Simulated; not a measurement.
## SrBeBrN (built on the sites of a database entry of Sr2BrN): relaxing the cell for a phonon run

Wanted: the relaxed cell of SrBeBrN (built on the sites of a database entry of Sr2BrN).

Program: an electronic-structure code. Level of theory: DFT PBEsol, scalar-relativistic, plane waves, PAW. Results are calculated unless marked as measured.

The structure was built from a prototype and need not be the compound's stable phase.

**1. The starting structure**

Symmetry: R3m, No. 160, trigonal system. Conventional cell: a = 3.453 Å, b = 3.453 Å, c = 19.174 Å, α = 90.00°, β = 90.00°, γ = 120.00°. Nearest to Sr lie 3 N at 2.31 Å and 3 Br at 2.84 Å. Be has 3 N at 2.31 Å and 3 Br at 2.84 Å nearest. Nearest to Br lie 3 Be at 2.84 Å and 3 Sr at 2.84 Å. Nearest to N lie 3 Be at 2.31 Å and 3 Sr at 2.31 Å. Farther neighbours and most contacts between anions are not listed.

**2. Probe on a coarse mesh**

A quick single point on a coarse mesh tells whether the cell has a gap and how far it is from rest, which sets the k mesh and smearing that follow.

Input file input.yaml:

```yaml
crystal:
  lattice:
    - [1.72636, 0.99671, 6.39139]
    - [-1.72636, 0.99671, 6.39139]
    - [0.0, -1.99343, 6.39139]
  atoms:
    - { symbol: Sr, position: [0.2277, 0.2277, 0.2277] }
    - { symbol: Be, position: [0.7723, 0.7723, 0.7723] }
    - { symbol: Br, position: [0.0, 0.0, 0.0] }
    - { symbol: "N", position: [0.5, 0.5, 0.5] }
kpoints:
  mp_grid: { grid: [6, 6, 6] }
hamiltonian:
  xc: pbesol
scf:
  occupations: { method: gaussian, width: 0.1 }
output:
  forces: true
  stress: true
  eigenvalues: true
```

Launch:

```bash
$ dft run input.yaml --threads 8 --pin off --max-ram 14336MiB --backend cpu --events-out ev --progress --plain --runs-dir out
```

Numbers of over 12 decimals in the logs are rounded to 6 here.

Log:

```text
[...]
P = ⅓ Tr σ = 6.2218 GPa (62.218 kbar)
--- Band table (eV; the first three rows and the last of 32) ---
  k-point 0: bands = [... 8 lower, 6.0512, 6.5764, 7.5161, 7.5161, 9.7547, 12.3735, 13.6195, 14.0790]
  k-point 1: bands = [... 8 lower, 5.8131, 6.0917, 7.2594, 7.5073, 10.5495, 12.5257, 12.9235, 13.7704]
  k-point 2: bands = [... 8 lower, 5.3335, 5.6695, 6.9022, 7.5311, 10.6481, 11.9811, 13.0302, 14.1733]
  k-point 31: bands = [... 8 lower, 6.0693, 6.0693, 7.5112, 7.5112, 11.4458, 12.0209, 12.8798, 13.6669]
[key lines of the parts left out:]
SCF converged after 6 iterations
Free energy (F): -6698.752742 eV
Fermi energy:    8.652060 eV
```

Wall time 0.61 s (8 threads of Arm Neoverse V2, shared host); peak memory 0.39 GiB; 3.3 s of CPU time.

This step gave:

| Item | Value |
| --- | --- |
| pressure | 6.222 GPa |
| gap on the k-mesh | 2.214 eV |
| volume per atom | 16.50 Å³ |
| direct gap on mesh | 2.239 eV |

The coarse mesh shows a gap of 2.21 eV and a pressure of 6.2 GPa.

**3. Coarse relaxation**

A rough relaxation comes first, because large forces or stress need no tight tolerances yet.

Changes to input.yaml since step 2:

```diff
@@ -20 +20,6 @@
   eigenvalues: true
+relax:
+  adjacent_minimum: "off"
+  f_tol: 0.05
+  max_steps: 80
+  cell: { stress_tol: 0.5 }
```

Log:

```text
[...]
Crystal: 4 atoms, lattice volume = 65.985 Å³
Basis set: ecut = 420 eV, 1287 PW (Γ), FFT grids on a1−a3, a2−a3, a3, exchange–correlation on 48×48×90 points (8 copies of the dense FFT grid, shifted against one another)
Bands: 16, of which v1, the nominal top of the filled ones, is band 12 counted from 1 (11 counted from 0)
Symmetry: 6 space group operations
[...]
cell:  # Å, volume = 65.1307 Å³
    - [1.689535, 0.975451, 6.586601]
    - [-1.689535, 0.975451, 6.586601]
    - [0, -1.950908, 6.586600]
  atoms:
    - { symbol: Sr, position: [0.226057, 0.226057, 0.226057] }
    - { symbol: Be, position: [0.784886, 0.784886, 0.784886] }
    - { symbol: Br, position: [0.00865501, 0.00865501, 0.00865501] }
    - { symbol: N, position: [0.480402, 0.480402, 0.480402] }
[key lines of the parts left out:]
SCF converged after 6 iterations
Free energy (F): -6700.216689 eV
Fermi energy:    8.659118 eV
P = ⅓ Tr σ = 0.0637 GPa (0.637 kbar)
```

Run time: 4.4 s. Hardware: 8 threads; peak memory 0.44 GiB.

Step by step:

| step | energy less that of the first step (eV) | largest force component (eV/Å) | pressure (GPa) | volume (Å³) |
| --- | --- | --- | --- | --- |
| 1 | 0.0000 | 4.1823 | 6.22 | 65.99 |
| 2 | -1.1520 | 2.0737 | -0.32 | 67.39 |
| 3 | -1.4412 | 0.3831 | -0.48 | 64.73 |
| 4 | -1.4516 | 0.2101 | -0.24 | 64.80 |
| 5 | -1.4612 | 0.1404 | 0.26 | 64.77 |
| 6 | -1.4639 | 0.0482 | 0.06 | 65.13 |
| 7* | -1.4639 | 0.0487 | 0.06 | 65.13 |

Relaxation steps marked * repeat the geometry before them on a plane-wave basis chosen anew for their cell, so energy and pressure can jump there.

Forces are held to the 6 operations that the run works with; a distortion that breaks them can't arise in this run.

| conventional cell, symmetrised | before | after | change |
| --- | --- | --- | --- |
| a (Å) | 3.453 | 3.379 | -2.1 % |
| b (Å) | 3.453 | 3.379 | -2.1 % |
| c (Å) | 19.174 | 19.760 | +3.1 % |
| volume (Å³/atom) | 16.50 | 16.28 | -1.3 % |

The atoms that moved most (Å, as changes of fractional coordinates times the final cell):

| atom | dx | dy | dz | length |
| --- | --- | --- | --- | --- |
| N4 | 0.000 | 0.000 | -0.387 | 0.387 |
| Be2 | 0.000 | 0.000 | 0.249 | 0.249 |
| Br3 | 0.000 | 0.000 | 0.171 | 0.171 |
| Sr1 | 0.000 | 0.000 | -0.032 | 0.032 |

Final coordinates:

```xyz
4
Lattice="1.6895 0.9755 6.5866 -1.6895 0.9755 6.5866 0.0000 -1.9509 6.5866" Properties=species:S:1:pos:R:3 pbc="T T T"
Sr    0.0000    0.0000    4.4668
Be    0.0000    0.0000   15.5092
Br    0.0000    0.0000    0.1710
N     0.0000    0.0000    9.4926
```

Numbers from this step:

- pressure: 0.06366 GPa
- gap on the k-mesh: 1.716 eV
- volume per atom: 16.28 Å³
- direct gap on mesh: 2.005 eV

In this step the volume went from 16.50 to 16.28 Å³/atom.

**4. Bringing the structure to rest**

Harmonic phonons are second derivatives at a point where the forces vanish, and they are wanted at zero stress, so atoms and cell are relaxed first.

Input file input.yaml:

```yaml
crystal:
  lattice:
    - [1.6895345172, 0.9754514907, 6.5866005495]
    - [-1.6895345172, 0.9754514907, 6.5866005495]
    - [0.0, -1.9509081342, 6.5865997864]
  atoms:
    - { symbol: Sr, position: [0.2260569828, 0.2260569828, 0.2260569828] }
    - { symbol: Be, position: [0.7848863471, 0.7848863471, 0.7848863471] }
    - { symbol: Br, position: [0.0086550078, 0.0086550078, 0.0086550078] }
    - { symbol: "N", position: [0.4804016623, 0.4804016623, 0.4804016623] }
kpoints:
  mp_grid: { grid: [9, 9, 9] }
hamiltonian:
  xc: pbesol
scf:
  occupations: { method: gaussian, width: 0.02 }
output:
  forces: true
  stress: true
  eigenvalues: true
  write_density: true
  write_potential: true
  elf: true
  volumetric_format: npy
relax:
  adjacent_minimum: "off"
  f_tol: 0.005
  max_steps: 80
  cell: { stress_tol: 0.05 }
```

Log:

```text
[...]
Crystal: 4 atoms, lattice volume = 65.131 Å³
Basis set: ecut = 420 eV, 1265 PW (Γ), FFT grids on a1−a2, a2, −a2+a3, exchange–correlation on 48×96×48 points (8 copies of the dense FFT grid, shifted against one another)
Bands: 16, of which v1, the nominal top of the filled ones, is band 12 counted from 1 (11 counted from 0)
[... 1 set-up line as in the run before ...]
[...]
k-points: 85 of 729 (time reversal used)
[...]
SCF iter   1: F=—  HF=-6700.240048 eV  |F-HF|=—  |Δ(HF+E_count)|=         —  Δρ=9.73e-3  dr2=9.81e-2  ethr=1.77e-3  ⟨swp⟩=10.0  Hψ=10132  notcnv=0
[...]
SCF iter   7: F=-6700.220345 eV  HF=-6700.220345 eV  |F-HF|=2.25e-10  |Δ(HF+E_count)|=   9.99e-8  Δρ=2.19e-6  dr2=1.73e-9  ethr=4.17e-10  ⟨swp⟩=12.0  Hψ=11468  notcnv=0
SCF 1 converged in 7 iterations: F = -6700.220345 eV  dr2 = 1.73e-9
[...]
relax step   1: F+E_penalty+E_count = -6700.22034477 eV  Δ(F+E_penalty+E_count) = +0.000e0 eV  max|allowed force component| = 4.948e-2 eV/Å  Δτ_max = 0.0000 Å  P = +0.032 GPa  Ω = 65.131 Å³  (7 SCF iters, dr2 threshold 1.00e-7 eV, accepted)
Crystal: 4 atoms, lattice volume = 65.250 Å³
Basis set: ecut = 420 eV, 1271 PW (Γ), FFT grids on a1−a2, a2, −a2+a3, exchange–correlation on 48×96×48 points (8 copies of the dense FFT grid, shifted against one another)
[...]
SCF iter   6: F=-6700.220065 eV  HF=-6700.220065 eV  |F-HF|=2.81e-10  |Δ(HF+E_count)|=   5.14e-9  Δρ=2.73e-6  dr2=2.12e-9  ethr=1.27e-10  ⟨swp⟩=7.8  Hψ=9680  notcnv=0
SCF 2 converged in 6 iterations: F = -6700.220065 eV  dr2 = 2.12e-9
relax step   2: F+E_penalty+E_count = -6700.22006520 eV  Δ(F+E_penalty+E_count) = +2.796e-4 eV  max|allowed force component| = 5.902e-2 eV/Å  Δτ_max = 0.0061 Å  P = -0.199 GPa  Ω = 65.250 Å³  energy of the carried Pulay correction = -1.146e-4 eV  (6 SCF iters, dr2 threshold 1.53e-7 eV, rejected (line search))
Crystal: 4 atoms, lattice volume = 65.144 Å³
[...]
SCF iter   7: F=-6700.220532 eV  HF=-6700.220532 eV  |F-HF|=1.55e-11  |Δ(HF+E_count)|=  1.45e-10  Δρ=2.39e-7  dr2=3.69e-11  ethr=1.00e-12  ⟨swp⟩=6.2  Hψ=8643  notcnv=0
SCF 3 converged in 7 iterations: F = -6700.220532 eV  dr2 = 3.69e-11
relax step   3: F+E_penalty+E_count = -6700.22053236 eV  Δ(F+E_penalty+E_count) = -1.876e-4 eV  max|allowed force component| = 1.730e-2 eV/Å  Δτ_max = 0.0029 Å  P = -0.023 GPa  Ω = 65.144 Å³  energy of the carried Pulay correction = -1.290e-5 eV  (7 SCF iters, accepted)
[...]
relax step   4: F+E_penalty+E_count = -6700.22054714 eV  Δ(F+E_penalty+E_count) = -1.478e-5 eV  max|allowed force component| = 2.103e-2 eV/Å  Δτ_max = 0.0036 Å  P = -0.021 GPa  Ω = 65.182 Å³  energy of the carried Pulay correction = -4.955e-5 eV  (6 SCF iters, dr2 threshold 1.87e-8 eV, accepted)
[...]
relax step   5: F+E_penalty+E_count = -6700.22058188 eV  Δ(F+E_penalty+E_count) = -3.474e-5 eV  max|allowed force component| = 6.813e-3 eV/Å  Δτ_max = 0.0013 Å  P = -0.012 GPa  Ω = 65.168 Å³  energy of the carried Pulay correction = -3.567e-5 eV  (6 SCF iters, dr2 threshold 2.76e-8 eV, accepted)
[...]
relax step   6: F+E_penalty+E_count = -6700.22056717 eV  Δ(F+E_penalty+E_count) = +1.471e-5 eV  max|allowed force component| = 3.665e-3 eV/Å  Δτ_max = 0.0016 Å  P = -0.016 GPa  Ω = 65.190 Å³  energy of the carried Pulay correction = -5.718e-5 eV  (6 SCF iters, dr2 threshold 7.48e-9 eV, accepted)
[...]
SCF iter   6: F=-6700.220637 eV  HF=-6700.220637 eV  |F-HF|=2.36e-11  |Δ(HF+E_count)|=  5.00e-11  Δρ=2.96e-7  dr2=3.67e-11  ethr=1.00e-12  ⟨swp⟩=6.0  Hψ=8028  notcnv=0
SCF 7 converged in 6 iterations: F = -6700.220637 eV  dr2 = 3.67e-11
relax step   7: F+E_penalty+E_count = -6700.22063737 eV  Δ(F+E_penalty+E_count) = -7.020e-5 eV  max|allowed force component| = 3.638e-3 eV/Å  Δτ_max = 0.0000 Å  P = -0.014 GPa  Ω = 65.190 Å³  stress off target by 2.94e-2 GPa  SCF on the basis re-selected at this cell (its energy is not comparable with the rows above)  (6 SCF iters)
[...]
SCF converged after 6 iterations
Free energy (F): -6700.220637 eV
[...]
Internal energy: -6700.220637 eV  (E = F + TS)
E sigma→0 (E₀):  -6700.220637 eV
Fermi energy:    8.673146 eV
[...]
--- Forces (eV/Å), atoms counted from 1 ---
  atom   1  Sr     0.00000000     0.00000000    -0.00019885
  atom   2  Be     0.00000000     0.00000000    -0.00258914
  atom   3  Br     0.00000000     0.00000000    -0.00085035
  atom   4  N     -0.00000000    -0.00000000     0.00363833
  max |Σ_I F_I| component: 8.13e-9 eV/Å
--- Stress (GPa, compression-positive) ---
       -0.029404       0.000000      -0.000000
        0.000000      -0.029404      -0.000000
       -0.000000      -0.000000       0.016812
  P = ⅓ Tr σ = -0.0140 GPa (-0.140 kbar)
--- Band table (eV; the first three rows and the last of 85) ---
  k-point 0: bands = [... 8 lower, 7.0330, 7.2675, 7.8137, 7.8137, 9.7682, 12.2877, 13.2534, 13.2534]
  k-point 1: bands = [... 8 lower, 6.9066, 7.0240, 7.2817, 7.6999, 10.2227, 12.2505, 12.7766, 13.4861]
  k-point 2: bands = [... 8 lower, 5.6612, 6.5677, 7.1287, 7.4775, 10.7531, 11.6343, 13.4248, 13.8062]
  k-point 84: bands = [... 8 lower, 6.7039, 6.9902, 7.1215, 7.6007, 11.2866, 12.2512, 12.7602, 13.5596]
--- Relaxed structure (6 steps of the walk, 5 accepted, 1 SCFs on fresh bases) ---
[...]
cell:  # Å, volume = 65.1900 Å³
    - [1.688310, 0.974745, 6.602157]
    - [-1.688310, 0.974745, 6.602157]
    - [0, -1.949495, 6.602156]
  atoms:
    - { symbol: Sr, position: [0.226118, 0.226118, 0.226118] }
    - { symbol: Be, position: [0.785213, 0.785213, 0.785213] }
    - { symbol: Br, position: [0.00847217, 0.00847217, 0.00847217] }
    - { symbol: N, position: [0.480196, 0.480196, 0.480196] }
```

Elapsed: 10 s, on 8 threads; peak memory 0.54 GiB; 74 s of CPU time.

Step by step:

| step | energy less that of the first step (eV) | largest force component (eV/Å) | pressure (GPa) | volume (Å³) |
| --- | --- | --- | --- | --- |
| 1 | 0.0000 | 0.0495 | 0.03 | 65.13 |
| 2 | 0.0003 | 0.0590 | -0.20 | 65.25 |
| 3 | -0.0002 | 0.0173 | -0.02 | 65.14 |
| 4 | -0.0002 | 0.0210 | -0.02 | 65.18 |
| 5 | -0.0002 | 0.0068 | -0.01 | 65.17 |
| 6 | -0.0002 | 0.0037 | -0.02 | 65.19 |
| 7* | -0.0003 | 0.0036 | -0.01 | 65.19 |

Relaxation steps marked * repeat the geometry before them on a plane-wave basis chosen anew for their cell, so energy and pressure can jump there. Relaxation step 2 was tried and not accepted.

Forces are held to the 6 operations that the run works with; a distortion that breaks them can't arise in this run.

| conventional cell, symmetrised | before | after | change |
| --- | --- | --- | --- |
| a (Å) | 3.379 | 3.377 | -0.1 % |
| b (Å) | 3.379 | 3.377 | -0.1 % |
| c (Å) | 19.760 | 19.806 | +0.2 % |
| volume (Å³/atom) | 16.28 | 16.30 | +0.1 % |

Final coordinates:

```xyz
4
Lattice="1.6883 0.9747 6.6022 -1.6883 0.9747 6.6022 0.0000 -1.9495 6.6022" Properties=species:S:1:pos:R:3 pbc="T T T"
Sr    0.0000    0.0000    4.4786
Be    0.0000    0.0000   15.5523
Br    0.0000    0.0000    0.1678
N     0.0000    0.0000    9.5110
```

Numbers from this step:

| Property | Result |
| --- | --- |
| pressure | -0.01400 GPa |
| gap on the k-mesh | 1.719 eV |
| volume per atom | 16.30 Å³ |
| direct gap on mesh | 1.954 eV |

Electrostatic potential energy in the ac plane of the conventional cell at fractional y = 0.333, with atoms of Sr and Be and Br and N within 0.2 Å of it. With pseudopotentials it is smooth inside the atoms' cores, unlike the true potential.

Values in eV, 24 rows by 14 columns, each cell a mean:
```
  9   7   7   7   8  10  11  12  12  12  12  12  11  10
  6   5   4   4   5   7   8   9   9  10   9   9   8   7
  1  -2  -4  -3  -1   3   6   8   9  10   9   9   7   4
  7   5   5   5   6   8   9   4  -2  -7  -5   2   8   9
  9   8   8   8   9  10   6 -17 -40 -52 -47 -26   0   9
 10   8   8   8   9  11  12  11   8   6   7  10  12  11
 11  10   9  10  10  11  12  13  13  13  13  13  13  12
  8   5   3   4   7   9  11  12  13  13  13  12  12  10
  9   8   7   8   8   9  10  10   9   9   9  10  10  10
  6   8   9   8   7   4  -1 -13 -23 -27 -25 -17  -4   3
  2   6   7   7   4  -3 -22 -58 -61 -61 -61 -60 -37  -9
  8   9  10  10   8   6   1  -9 -19 -23 -21 -13  -2   4
 10   9   8   8   9  10  10  10  10  10  10  10  10  10
 10   9   9   9  10  11  11  12  12  12  12  12  12  11
 11  12  12  12  11  10   8   3  -4  -7  -6   0   7  10
  9  11  12  12  10   4 -15 -48 -59 -60 -60 -54 -27  -2
  9  10  11  11  10   7   0 -17 -29 -34 -32 -22  -5   5
  6   4   4   4   5   7   8   8   8   8   8   8   8   7
  0  -2  -4  -3   0   3   5   7   8   8   8   7   6   4
  7   6   6   6   7   8   8   8   8   7   7   8   8   8
 10  10  11  11  10   9   5  -6 -16 -22 -19 -10   2   7
 11  12  13  12  11   8   4  -9 -21 -29 -25 -14   0   7
 11  11  11  11  11  11  10   9   8   8   8   9  10  11
  7   5   3   4   7   9  11  12  12  13  12  12  11  10
```
Columns run along a (3.4 Å; values clipped at the 3rd and 97th percentile), rows up along c (19.8 Å), edges of the conventional cell, whose origin can differ from the input's. Atoms in or near the plane, at fractional coordinates: Sr at (0.67, 0.56), Be at (0.67, 0.12), Br at (0.67, 0.34), N at (0.67, 0.81).

ELF in the ac plane of the conventional cell at fractional y = 0.333, with atoms of Sr and Be and Br and N within 0.2 Å of it. It is the smooth field of the valence electrons, not physical close to the nuclei.

Ten even steps from '0' (0.02) to '9' (0.84), each cell a mean:
```
67777531000135
22332100000001
46765311233211
21222357888864
63235799745898
32123456676654
45554310000012
89999752000136
68887531000124
11221246777753
31002699635897
24543235777642
78997521000024
45654211111112
31012567888875
73126997312599
52114799767898
22222124555432
45664210000012
22222222222222
66666664101256
33333331000023
44444321000123
89999752000146
```
Columns run along a (3.4 Å), rows up along c (19.8 Å), edges of the conventional cell, whose origin can differ from the input's. Atoms in or near the plane, at fractional coordinates: Sr at (0.67, 0.56), Be at (0.67, 0.12), Br at (0.67, 0.34), N at (0.67, 0.81).

Valence density in the ac plane of the conventional cell at fractional y = 0.333, with atoms of Sr and Be and Br and N within 0.2 Å of it. It is the smooth field of the valence electrons, not physical close to the nuclei.

Ten steps, logarithmic in the rise over the least value, from '0' (0.0 e/Å³) to '9' (3.2 e/Å³), each cell a mean:
```
45554331100123
34443210000012
55665432222233
43444456787754
43334568999975
22222345566543
33333221000112
55665432111234
45554432222233
32222457788764
42223689999986
44444456777754
45555432111223
33333221111122
21112345666654
43224677656776
42223567777765
33433333343333
55665421101123
44544332222223
44554443323344
33333332211223
33333221111122
55665432111234
```
Columns run along a (3.4 Å), rows up along c (19.8 Å), edges of the conventional cell, whose origin can differ from the input's. Atoms in or near the plane, at fractional coordinates: Sr at (0.67, 0.56), Be at (0.67, 0.12), Br at (0.67, 0.34), N at (0.67, 0.81).

In this step the volume went from 16.28 to 16.30 Å³/atom.

**5. Relaxing to small forces for the phonons**

Phonons need a cell at rest on their own settings, so the relaxation is repeated with tight tolerances on forces and stress on the k mesh and occupations of the first response run.

Input file input.yaml:

```yaml
crystal:
  lattice:
    - [1.6883103768, 0.9747447289, 6.6021566946]
    - [-1.6883103768, 0.9747447289, 6.6021566946]
    - [0.0, -1.9494946227, 6.602155932]
  atoms:
    - { symbol: Sr, position: [0.2261184193, 0.2261184193, 0.2261184193] }
    - { symbol: Be, position: [0.7852134189, 0.7852134189, 0.7852134189] }
    - { symbol: Br, position: [0.0084721707, 0.0084721707, 0.0084721707] }
    - { symbol: "N", position: [0.4801959912, 0.4801959912, 0.4801959912] }
kpoints:
  mp_grid: { grid: [9, 9, 9] }
hamiltonian:
  xc: pbesol
scf:
  occupations: { method: fixed }
output:
  forces: true
  stress: true
  eigenvalues: true
relax:
  adjacent_minimum: "off"
  f_tol: 0.001
  max_steps: 60
  cell: { stress_tol: 0.01 }
```

Log:

```text
[...]
Crystal: 4 atoms, lattice volume = 65.190 Å³
Basis set: ecut = 420 eV, 1271 PW (Γ), FFT grids on a1−a3, a2−a3, a3, exchange–correlation on 48×48×96 points (8 copies of the dense FFT grid, shifted against one another)
Bands: 16, of which v1, the nominal top of the filled ones, is band 12 counted from 1 (11 counted from 0)
[... 1 set-up line as in the run before ...]
[...]
--- Relaxed structure (6 steps of the walk, 5 accepted, 2 SCFs on fresh bases) ---
[...]
cell:  # Å, volume = 65.1790 Å³
    - [1.688041, 0.974589, 6.603155]
    - [-1.688041, 0.974589, 6.603155]
    - [0, -1.949183, 6.603154]
  atoms:
    - { symbol: Sr, position: [0.226114, 0.226114, 0.226114] }
    - { symbol: Be, position: [0.785206, 0.785206, 0.785206] }
    - { symbol: Br, position: [0.00847137, 0.00847137, 0.00847137] }
    - { symbol: N, position: [0.480209, 0.480209, 0.480209] }
[key lines of the parts left out:]
SCF converged after 9 iterations
Free energy (F): -6700.220639 eV
Fermi energy:    7.817928 eV
P = ⅓ Tr σ = -0.0009 GPa (-0.009 kbar)
```

Elapsed: 10 s, on 8 threads; peak memory 0.53 GiB.

Little changed from the start: no atom moved by 0.005 Å and no cell edge by 0.1 %.

Numbers from this step:

```
pressure           : -9.21e-4 GPa
gap on the k-mesh  : 1.717 eV
volume per atom    : 16.29 Å³
direct gap on mesh : 1.952 eV
```

The largest force component left is 0.48 meV/Å and the pressure is -0.001 GPa, within the tolerances set. The cell now holds 16.29 Å³/atom.

**6. Results**

```json
{
  "space group after relaxation (within 0.01 Å)": "R3m",
  "lattice constant a": "3.376 Å",
  "lattice constant b": "3.376 Å",
  "lattice constant c": "19.809 Å",
  "volume per atom": "16.3 Å³",
  "gap on the k-mesh": "1.72 eV"
}
```

What this shows: The largest force component left is 0.48 meV/Å and the pressure is -0.001 GPa, within the tolerances set. The cell now holds 16.29 Å³/atom. The relaxation keeps the symmetry of its start, so it says nothing on stability against lower symmetry. The starting cell was built on a prototype and not taken from a measurement, so the phase need not exist.

[Logs are printed without paths, hosts, clocks, repeated set-up lines and the standing remarks that a program may print on its own settings, such as how far it seeks lower states.]

[Hosts, paths, dates, database ids (printed as entryN), source tags and the programs' standing remarks are cut or masked in the printed files.]
